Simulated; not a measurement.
## TiO2 (Rutile, P4_2/mnm): a volume series of phonon spectra

Wanted: mode Grüneisen parameters of TiO2 (Rutile) and a free-energy fit over volumes.

Calculated with an electronic-structure code; DFT LDA, scalar-relativistic, plane waves, PAW; PAW set soft_1.

**1. The starting structure**

The structure is tetragonal, space group P4_2/mnm (No. 136). Conventional cell: a = 4.592 Å, b = 4.592 Å, c = 2.957 Å, α = 90.00°, β = 90.00°, γ = 90.00°. Nearest to Ti lie 6 O at 1.95 to 1.98 Å. Nearest to O lie 3 Ti at 1.95 to 1.98 Å. Farther neighbours and most contacts between anions are not listed.

Coordinates:

```cif
data_structure
_symmetry_space_group_name_H-M 'P4_2/mnm'
_symmetry_Int_Tables_number 136
_cell_length_a 4.5922
_cell_length_b 4.5922
_cell_length_c 2.9574
_cell_angle_alpha 90.000
_cell_angle_beta 90.000
_cell_angle_gamma 90.000
_cell_volume 62.37
loop_
_atom_site_label
_atom_site_type_symbol
_atom_site_symmetry_multiplicity
_atom_site_Wyckoff_symbol
_atom_site_fract_x
_atom_site_fract_y
_atom_site_fract_z
_atom_site_occupancy
Ti1 Ti 2 a 0.00000 0.00000 0.00000 1
O1 O 4 f 0.30496 0.30496 0.00000 1
```

**2. Probe on a coarse mesh**

A cheap single point shows whether the cell is a metal or an insulator and how far it is from rest; that sets the k-mesh and the occupations of what follows.

input.yaml reads:

```yaml
crystal:
  lattice:
    - [4.5922, 0.0, 0.0]
    - [0.0, 4.5922, 0.0]
    - [0.0, 0.0, 2.9574]
  atoms:
    - { symbol: Ti, position: [0.0, 0.0, 0.0] }
    - { symbol: Ti, position: [0.5, 0.5, 0.5] }
    - { symbol: O, position: [0.30496, 0.30496, 0.0] }
    - { symbol: O, position: [0.19504, 0.80496, 0.5] }
    - { symbol: O, position: [0.69504, 0.69504, 0.0] }
    - { symbol: O, position: [0.80496, 0.19504, 0.5] }
kpoints:
  mp_grid: { grid: [4, 4, 6] }
hamiltonian:
  xc: lda
  pseudopotentials: { kind: paw, paw: { folder: soft_1 }, xc_functional: pbe }
scf:
  occupations: { method: gaussian, width: 0.1 }
  lower_state_search: "off"
output:
  forces: true
  stress: true
  eigenvalues: true
```

Launch:

```
> dft run input.yaml --threads 18 --pin off --max-ram 92160MiB --backend cuda --events-out ev --progress --plain --runs-dir out
```

Numbers of over 12 decimals in the logs are rounded to 6 here.

What it wrote:

```text
Engine: dft, aarch64-unknown-linux-gnu
Pseudopotentials: kind: paw
Pseudopotential: Ti, paw, valence charge 12, recommended cutoff 420 eV (normal), soft_1/Ti.paw
Pseudopotential: O, paw, valence charge 6, recommended cutoff 420 eV (normal), soft_1/O.paw
Functional definition: SPW92
  exchange = slater_x
  correlation = pw_c
device memory: the entry about to start is reckoned to put 1.1 GiB on a device that reports 182.5 GiB free
GPU FFT provider: cuFFT
GPU libraries: cuBLAS 13.8.1, cuFFT 12.4.0, cuSOLVER 12.3.2
GPU matrix products: emulated (plane waves: as basis.precision tells), large ones in fixed point in workspaces of 1.00 GiB
Crystal: 6 atoms, lattice volume = 62.367 Å³
Basis set: ecut = 420 eV, 1217 PW (Γ)
Bands: 30, of which v1, the nominal top of the filled ones, is band 24 counted from 1 (23 counted from 0)
Symmetry: 16 space group operations
Space group: P42/mnm (ITA 136), of the structure as read, at distance tolerance 4.0e-5 Å
k-points: 24 of 96
Non-local potential: Ti, projectors of the file, l = 0: 3, l = 1: 2, l = 2: 3, l = 3: 1
Non-local potential: O, projectors of the file, l = 0: 2, l = 1: 2, l = 2: 1
PAW form: soft (Blöchl's): semilocal exchange-correlation on the pseudo side does not see the compensation charge
PAW frozen core: Ti, regenerated for the run's functional, and the local potential with it (the file was generated under x = pbe(κ = 0.804, μ = 0.219515), c = pbe(β = 0.066725))
PAW frozen core: O, regenerated for the run's functional, and the local potential with it (the file was generated under x = pbe(κ = 0.804, μ = 0.219515), c = pbe(β = 0.066725))
PAW one-centre angular grid: Ti, 590 points (default); XC on 64 Gauss nodes
PAW one-centre angular grid: O, 110 points (default); XC on 64 Gauss nodes
Initial density: superposition of atomic densities (chi_scale 0.1, normalization cell, long waves kept (reshape's long-wave potential 0.00 eV rms))
Initial wavefunctions: pseudopotential atomic-orbital guess
GPU buffer pool allocated for 20480 grid points (all kernels)
GPU transforms: local potential and band sums: pruned to the plane-wave sphere, on 32×32×20
Functional: x = slater, c = lda
SCF iter   1: F=—  HF=-7130.626367 eV  |F-HF|=—  |Δ(HF+E_count)|=         —  Δρ=5.37e-2  dr2=1.67e0  ethr=3.10e-3  ⟨swp⟩=5.0  Hψ=2469  notcnv=0
preconditioner: auto → Resta (q_TF=auto, 2.612 Å⁻¹)  ε∞=8.8  [insulator: Δε(μ)=1.909 eV  Ē_g=9.503 eV  σ=0.100 eV  W_gap=1.00  n_scr=18 (ndim 8)  ℏωp=26.6 eV  f_vac=0.000  D(μ)=0.00/eV (n_scr^D=0)  ε∞_Penn≈8.8]
SCF iter   2: F=—  HF=-7130.473793 eV  |F-HF|=—  |Δ(HF+E_count)|=   1.53e-1  Δρ=3.09e-2  dr2=5.43e-1  ethr=3.10e-3  ⟨swp⟩=2.0  Hψ=1046  notcnv=0
SCF iter   3: F=—  HF=-7130.370746 eV  |F-HF|=—  |Δ(HF+E_count)|=   1.03e-1  Δρ=5.38e-3  dr2=2.49e-2  ethr=1.13e-3  ⟨swp⟩=2.0  Hψ=1174  notcnv=0
SCF iter   4: F=—  HF=-7130.365791 eV  |F-HF|=—  |Δ(HF+E_count)|=   4.95e-3  Δρ=1.81e-3  dr2=2.53e-3  ethr=5.19e-5  ⟨swp⟩=2.5  Hψ=1225  notcnv=0
SCF iter   5: F=—  HF=-7130.365912 eV  |F-HF|=—  |Δ(HF+E_count)|=   1.20e-4  Δρ=3.82e-4  dr2=7.31e-5  ethr=5.28e-6  ⟨swp⟩=2.2  Hψ=899  notcnv=0
SCF iter   6: F=—  HF=-7130.365990 eV  |F-HF|=—  |Δ(HF+E_count)|=   7.81e-5  Δρ=9.15e-5  dr2=5.30e-6  ethr=1.52e-7  ⟨swp⟩=2.1  Hψ=1088  notcnv=0
SCF iter   7: F=—  HF=-7130.365990 eV  |F-HF|=—  |Δ(HF+E_count)|=   5.15e-7  Δρ=2.23e-5  dr2=3.16e-7  ethr=1.10e-8  ⟨swp⟩=2.8  Hψ=1186  notcnv=0
SCF iter   8: F=-7130.365990 eV  HF=-7130.365990 eV  |F-HF|=2.99e-10  |Δ(HF+E_count)|=   2.75e-8  Δρ=3.36e-6  dr2=4.77e-9  ethr=2.08e-10  ⟨swp⟩=5.0  Hψ=2715  notcnv=0
SCF 1 converged in 8 iterations: F = -7130.365990 eV  dr2 = 4.77e-9
  greatest PAW one-centre occupation: 0.998 electrons in one spin orbital (limit 2), on the Ti atom at site 1 (counted from 0), in its partial waves of l = 0
SCF converged after 8 iterations
Free energy (F): -7130.365990 eV
Harris-Foulkes:  -7130.365990 eV  (|F-HF|=2.99e-10)
Internal energy: -7130.365990 eV  (E = F + TS)
E sigma→0 (E₀):  -7130.365990 eV
Fermi energy:    9.604019 eV
--- Per-component energies (eV) ---
  E_band       = -404.333395
  E_kinetic    = 1225.266412
  E_local      = -3197.201042  (includes V_loc(G=0)·N_el)
  E_nonlocal   = 339.257731
  E_hartree    = 1199.736241
  E_xc         = -512.519696
  E_vxc        = -653.011343  (∫ρ·V_xc dr)
  E_paw        = -2588.853389  (= ΣΔE_a)
  E_vpaw       = -518.119152  (= ΣTr[D̂ρ^β])
  E_aug_tail   = 0.002990  (compensation charges beyond the density's cutoff)
  E_ewald      = -3597.094824
  E_core_change = 1.039587  (= ΣΔE_core)
  E_smearing   = -0.000000  (= −TS)
  E_closure    = -0.000000  (closes the sum)
  Σ components = -7130.365990   (vs F -7130.365990, Δ=0.00e0)
--- Forces (eV/Å), atoms counted from 1 ---
  atom   1  Ti     0.00000000     0.00000000     0.00000000
  atom   2  Ti     0.00000000     0.00000000     0.00000000
  atom   3  O      0.02013534     0.02013534     0.00000000
  atom   4  O     -0.02013534     0.02013534     0.00000000
  atom   5  O     -0.02013534    -0.02013534     0.00000000
  atom   6  O      0.02013534    -0.02013534     0.00000000
  max |Σ_I F_I| component: 3.47e-18 eV/Å
--- Stress (GPa, compression-positive) ---
       -6.805214       0.000000       0.000000
        0.000000      -6.805214       0.000000
        0.000000       0.000000      -9.925664
  P = ⅓ Tr σ = -7.8454 GPa (-78.454 kbar)
--- Band table (eV; the first three rows and the last of 24) ---
  k-point 0: bands = [... 20 lower, 8.0072, 8.2588, 8.2588, 8.6961, 10.5122, 10.8013, 11.0578, 11.1490, ... 2 higher]
  k-point 1: bands = [... 20 lower, 6.9902, 7.7220, 7.7220, 8.5349, 10.9017, 11.0375, 11.0974, 11.4956, ... 2 higher]
  k-point 2: bands = [... 20 lower, 6.6461, 7.1141, 7.1141, 7.6880, 10.9988, 11.3770, 11.8063, 12.0932, ... 2 higher]
  k-point 23: bands = [... 20 lower, 7.3989, 7.3989, 8.0241, 8.0241, 11.2422, 11.2422, 11.8667, 11.8667, ... 2 higher]
```

The job ended after 1.4 s (1 × NVIDIA GB200 with 18 threads of Arm Neoverse V2, shared host; peak memory 1.1 GiB).

Reading the cycles: dr2 is the Hartree energy of the density residual (eV), the measure of convergence; HF is the Harris–Foulkes estimate of the energy, which meets the free energy F at convergence.

A gap read on the k-mesh alone can miss the band edges.

This step gave:

```
pressure          : -7.845 GPa
gap on the k-mesh : 1.816 eV
volume per atom   : 10.39 Å³/atom
```

The start is under -7.8 GPa at this level and looks like an insulator or semiconductor on this mesh.

**3. Relaxation**

Phonons are second derivatives about a minimum, so cell and atoms are relaxed first, inside the symmetry of the start.

input.yaml, as its differences from that of step 2:

```diff
@@ -13,3 +13,3 @@
 kpoints:
-  mp_grid: { grid: [4, 4, 6] }
+  mp_grid: { grid: [6, 6, 10] }
 hamiltonian:
@@ -18,3 +18,3 @@
 scf:
-  occupations: { method: gaussian, width: 0.1 }
+  occupations: { method: gaussian, width: 0.02 }
   lower_state_search: "off"
@@ -24 +24,6 @@
   eigenvalues: true
+relax:
+  adjacent_minimum: "off"
+  f_tol: 0.005
+  max_steps: 80
+  cell: { stress_tol: 0.05 }
```

What it wrote:

```text
[...]
Crystal: 6 atoms, lattice volume = 62.367 Å³
Basis set: ecut = 420 eV, 1217 PW (Γ)
Bands: 30, of which v1, the nominal top of the filled ones, is band 24 counted from 1 (23 counted from 0)
Symmetry: 16 space group operations
[...]
k-points: 60 of 360
[...]
SCF iter   1: F=—  HF=-7130.626699 eV  |F-HF|=—  |Δ(HF+E_count)|=         —  Δρ=5.37e-2  dr2=1.66e0  ethr=3.10e-3  ⟨swp⟩=5.5  Hψ=6365  notcnv=0
[...]
SCF iter   2: F=—  HF=-7130.474391 eV  |F-HF|=—  |Δ(HF+E_count)|=   1.52e-1  Δρ=3.09e-2  dr2=5.42e-1  ethr=3.10e-3  ⟨swp⟩=2.0  Hψ=2513  notcnv=0  defer=84
[...]
SCF iter   8: F=-7130.366652 eV  HF=-7130.366652 eV  |F-HF|=5.90e-10  |Δ(HF+E_count)|=   3.26e-8  Δρ=3.45e-6  dr2=5.21e-9  ethr=2.08e-10  ⟨swp⟩=6.6  Hψ=6944  notcnv=0
SCF 1 converged in 8 iterations: F = -7130.366652 eV  dr2 = 5.21e-9
[...]
relax step   1: F+E_penalty+E_count = -7130.36665172 eV  Δ(F+E_penalty+E_count) = +0.000e0 eV  max|allowed force component| = 1.992e-2 eV/Å  Δτ_max = 0.0000 Å  P = -7.854 GPa  Ω = 62.367 Å³  (8 SCF iters, dr2 threshold 1.00e-7 eV, accepted)
[...]
Crystal: 6 atoms, lattice volume = 60.940 Å³
Basis set: ecut = 420 eV, 1177 PW (Γ)
[...]
iter 1 solved again at ethr=1.97e-5 eV; its pass at ethr=3.10e-3 eV (dr2=9.47e-3 eV) is discarded
[...]
SCF iter   2: F=—  HF=-7130.419357 eV  |F-HF|=—  |Δ(HF+E_count)|=   2.08e-3  Δρ=1.39e-3  dr2=1.24e-3  ethr=1.97e-5  ⟨swp⟩=2.0  Hψ=2932  notcnv=0
[...]
SCF iter   6: F=-7130.419082 eV  HF=-7130.419082 eV  |F-HF|=1.72e-9  |Δ(HF+E_count)|=   3.36e-8  Δρ=4.03e-6  dr2=7.58e-9  ethr=3.48e-10  ⟨swp⟩=1.0  Hψ=5291  notcnv=0
SCF 2 converged in 6 iterations: F = -7130.419082 eV  dr2 = 7.58e-9
relax step   2: F+E_penalty+E_count = -7130.41908212 eV  Δ(F+E_penalty+E_count) = -5.243e-2 eV  max|allowed force component| = 2.168e-2 eV/Å  Δτ_max = 0.0060 Å  P = -2.148 GPa  Ω = 60.940 Å³  energy of the carried Pulay correction = +5.551e-3 eV  (6 SCF iters, dr2 threshold 6.00e-7 eV, accepted)
[...]
Crystal: 6 atoms, lattice volume = 60.390 Å³
[...]
SCF 3 converged in 6 iterations: F = -7130.424759 eV  dr2 = 2.82e-9
relax step   3: F+E_penalty+E_count = -7130.42475900 eV  Δ(F+E_penalty+E_count) = -5.677e-3 eV  max|allowed force component| = 1.684e-2 eV/Å  Δτ_max = 0.0005 Å  P = +0.163 GPa  Ω = 60.390 Å³  energy of the carried Pulay correction = +7.722e-3 eV  (6 SCF iters, dr2 threshold 6.00e-7 eV, accepted)
[...]
relax step   5: F+E_penalty+E_count = -7130.42472101 eV  Δ(F+E_penalty+E_count) = -2.907e-5 eV  max|allowed force component| = 4.361e-5 eV/Å  Δτ_max = 0.0004 Å  P = -0.001 GPa  Ω = 60.415 Å³  energy of the carried Pulay correction = +7.624e-3 eV  (6 SCF iters, dr2 threshold 1.77e-8 eV, accepted)
[...]
relax step   6: F+E_penalty+E_count = -7130.41833100 eV  Δ(F+E_penalty+E_count) = +6.390e-3 eV  max|allowed force component| = 2.558e-4 eV/Å  Δτ_max = 0.0000 Å  P = -0.189 GPa  Ω = 60.415 Å³  stress off target by 2.21e-1 GPa  SCF on the basis re-selected at this cell (its energy is not comparable with the rows above)  (6 SCF iters)
[...]
relax step   7: F+E_penalty+E_count = -7130.41853014 eV  Δ(F+E_penalty+E_count) = -1.991e-4 eV  max|allowed force component| = 1.938e-6 eV/Å  Δτ_max = 0.0002 Å  P = -0.002 GPa  Ω = 60.371 Å³  energy of the carried Pulay correction = +1.729e-4 eV  (6 SCF iters, dr2 threshold 1.22e-7 eV, accepted)
[...]
SCF iter   7: F=-7130.418318 eV  HF=-7130.418318 eV  |F-HF|=9.09e-13  |Δ(HF+E_count)|=  9.09e-13  Δρ=6.37e-10  dr2=2.52e-16  ethr=1.00e-12  ⟨swp⟩=1.0  Hψ=1800  notcnv=0
SCF iter   8: F=-7130.418318 eV  HF=-7130.418318 eV  |F-HF|=1.82e-12  |Δ(HF+E_count)|=  9.09e-13  Δρ=1.31e-10  dr2=8.19e-18  ethr=1.00e-12  ⟨swp⟩=1.0  Hψ=3840  notcnv=0
SCF 8 converged in 8 iterations: F = -7130.418318 eV  dr2 = 8.19e-18
relax step   8: F+E_penalty+E_count = -7130.41831845 eV  Δ(F+E_penalty+E_count) = +2.117e-4 eV  max|allowed force component| = 1.912e-5 eV/Å  Δτ_max = 0.0000 Å  P = -0.004 GPa  Ω = 60.371 Å³  stress off target by 4.57e-3 GPa  SCF on the basis re-selected at this cell (its energy is not comparable with the rows above)  (8 SCF iters)
basis re-selected at this cell: Δ(F+E_penalty+E_count) = +2.117e-4 eV, ΔP = -0.003 GPa vs the last step (what re-selecting the basis moved, of the pressure what is left beyond the Pulay correction that the steps carried, after the strain that the cell walked since its last selection, with what the two solves' SCF thresholds leave and, on support functions, any second-order correction that the steps lacked; it is no m [...]
SCF converged after 8 iterations
Free energy (F): -7130.418318 eV
[...]
Internal energy: -7130.418318 eV  (E = F + TS)
E sigma→0 (E₀):  -7130.418318 eV
Fermi energy:    10.114724 eV
[...]
--- Forces (eV/Å), atoms counted from 1 ---
  atom   1  Ti    -0.00000000     0.00000000     0.00000000
  atom   2  Ti    -0.00000000    -0.00000000     0.00000000
  atom   3  O      0.00001912     0.00001912     0.00000000
  atom   4  O     -0.00001912     0.00001912     0.00000000
  atom   5  O     -0.00001912    -0.00001912     0.00000000
  atom   6  O      0.00001912    -0.00001912     0.00000000
  max |Σ_I F_I| component: 8.67e-19 eV/Å
--- Stress (GPa, compression-positive) ---
       -0.004571       0.000000       0.000000
        0.000000      -0.004571       0.000000
        0.000000       0.000000      -0.003988
  P = ⅓ Tr σ = -0.0044 GPa (-0.044 kbar)
--- Band table (eV; the first three rows and the last of 60) ---
  k-point 0: bands = [... 20 lower, 8.5053, 8.7254, 8.7254, 9.1838, 11.0456, 11.3268, 11.6316, 11.7470, ... 2 higher]
  k-point 1: bands = [... 20 lower, 8.0508, 8.5102, 8.5102, 9.1333, 11.3300, 11.4450, 11.5571, 11.8858, ... 2 higher]
  k-point 2: bands = [... 20 lower, 7.1786, 7.9689, 7.9689, 8.9031, 11.4446, 11.6726, 11.8531, 12.2213, ... 2 higher]
  k-point 59: bands = [... 20 lower, 7.8082, 7.8082, 8.5105, 8.5105, 11.8373, 11.8373, 12.4617, 12.4617, ... 2 higher]
--- Relaxed structure (6 steps of the walk, 6 accepted, 2 SCFs on fresh bases) ---
  F+E_penalty+E_count = -7130.41831845 eV   max|allowed force component| = 1.912e-5 eV/Å   (the final SCF, on the basis selected at the relaxed cell)
  cell:  # Å, volume = 60.3710 Å³
    - [4.548969, 0, 0.0]
    - [0, 4.548969, 0.0]
    - [0.0, 0.0, 2.917444]
  atoms:
    - { symbol: Ti, position: [0, 0, 0.0] }
    - { symbol: Ti, position: [0.5, 0.5, 0.5] }
    - { symbol: O, position: [0.303944, 0.303944, 0.0] }
    - { symbol: O, position: [0.196056, 0.803944, 0.5] }
    - { symbol: O, position: [0.696056, 0.696056, 0.0] }
    - { symbol: O, position: [0.803944, 0.196056, 0.5] }
```

Run time: 5.3 s. Hardware: 1 × NVIDIA GB200 with 18 threads; peak memory 1.1 GiB.

The steps of the relaxation:

| step | energy less that of the first step (eV) | largest force component (eV/Å) | pressure (GPa) | volume (Å³) |
| --- | --- | --- | --- | --- |
| 1 | 0.0000 | 0.0199 | -7.85 | 62.37 |
| 2 | -0.0524 | 0.0217 | -2.15 | 60.94 |
| 3 | -0.0581 | 0.0168 | 0.16 | 60.39 |
| 4 | -0.0580 | 0.0056 | 0.01 | 60.42 |
| 5 | -0.0581 | 0.0000 | 0.00 | 60.42 |
| 6 | -0.0517 | 0.0003 | -0.19 | 60.42 |
| 7 | -0.0519 | 0.0000 | 0.00 | 60.37 |
| 8* | -0.0517 | 0.0000 | 0.00 | 60.37 |

Relaxation steps marked * repeat the geometry before them on a plane-wave basis chosen anew for their cell, so energy and pressure can jump there. The log counts 2 steps on a newly chosen plane-wave basis, not all of them marked here; energy and pressure can jump at such steps.

Forces are held to the 16 operations that the run works with; a distortion that breaks them can't arise in this run.

| conventional cell, symmetrised | before | after | change |
| --- | --- | --- | --- |
| a (Å) | 4.592 | 4.549 | -0.9 % |
| b (Å) | 4.592 | 4.549 | -0.9 % |
| c (Å) | 2.957 | 2.917 | -1.4 % |
| volume (Å³/atom) | 10.39 | 10.06 | -3.2 % |

This step gave:

```
pressure          : -0.004376 GPa
gap on the k-mesh : 1.862 eV
volume per atom   : 10.06 Å³/atom
```

The relaxation ends with a largest force component of 1.9e-5 eV/Å and a pressure of 0.00 GPa.

**4. Tight relaxation**

The thresholds are tightened for a last relaxation ahead of the phonons, and where mesh or smearing change with them the cell follows.

input.yaml reads:

```yaml
crystal:
  lattice:
    - [4.5489693171, 0.0, 0.0]
    - [0.0, 4.5489693171, 0.0]
    - [0.0, 0.0, 2.917443719]
  atoms:
    - { symbol: Ti, position: [0.0, 0.0, 0.0] }
    - { symbol: Ti, position: [0.5, 0.5, 0.5] }
    - { symbol: O, position: [0.3039442095, 0.3039442095, 0.0] }
    - { symbol: O, position: [0.1960557905, 0.8039442095, 0.5] }
    - { symbol: O, position: [0.6960557905, 0.6960557905, 0.0] }
    - { symbol: O, position: [0.8039442095, 0.1960557905, 0.5] }
kpoints:
  mp_grid: { grid: [6, 6, 12] }
hamiltonian:
  xc: lda
  pseudopotentials: { kind: paw, paw: { folder: soft_1 }, xc_functional: pbe }
scf:
  occupations: { method: fixed }
  lower_state_search: "off"
output:
  forces: true
  stress: true
  eigenvalues: true
relax:
  adjacent_minimum: "off"
  f_tol: 0.001
  max_steps: 60
  cell: { stress_tol: 0.01 }
```

What it wrote:

```text
[...]
GPU FFT provider: cuFFT
GPU libraries: cuBLAS 13.8.1, cuFFT 12.4.0, cuSOLVER 12.3.2
[...]
Crystal: 6 atoms, lattice volume = 60.371 Å³
Basis set: ecut = 420 eV, 1161 PW (Γ)
Bands: 30, of which v1, the nominal top of the filled ones, is band 24 counted from 1 (23 counted from 0)
Symmetry: 16 space group operations
[...]
k-points: 70 of 432
[...]
cell:  # Å, volume = 60.3710 Å³
    - [4.5489693171, 0.0, 0.0]
    - [0.0, 4.5489693171, 0.0]
    - [0.0, 0.0, 2.917443719]
  atoms:
    - { symbol: Ti, position: [0.0, 0.0, 0.0] }
    - { symbol: Ti, position: [0.5, 0.5, 0.500000] }
    - { symbol: O, position: [0.3039442095, 0.3039442095, 0.0] }
    - { symbol: O, position: [0.1960557905, 0.8039442095, 0.500000] }
    - { symbol: O, position: [0.6960557905, 0.6960557905, 0.0] }
    - { symbol: O, position: [0.8039442095, 0.1960557905, 0.500000] }
[key lines of the parts left out:]
SCF converged after 6 iterations
Free energy (F): -7130.418465 eV
Fermi energy:    9.183809 eV
P = ⅓ Tr σ = -0.0043 GPa (-0.043 kbar)
```

The job ended after 2 s (1 × NVIDIA GB200 with 18 threads; peak memory 1.2 GiB; 4.4 s of CPU time).

Little changed from the start: no atom moved by 0.005 Å and no cell edge by 0.1 %.

This step gave:

```
pressure : -0.004320 GPa
```

The residual pressure is -0.0043 GPa, small enough for phonons.

(Continued in part 2 of 4.)

[Logs are printed without paths, hosts, clocks, repeated set-up lines and the standing remarks that a program may print on its own settings, such as how far it seeks lower states.]

[Hosts, paths, dates, database ids (printed as entryN), source tags and the programs' standing remarks are cut or masked in the printed files.]

[A step with changed settings may run another functional than the one named; its input shows which.]

[Of the runs on displaced cells, only some may be shown.]
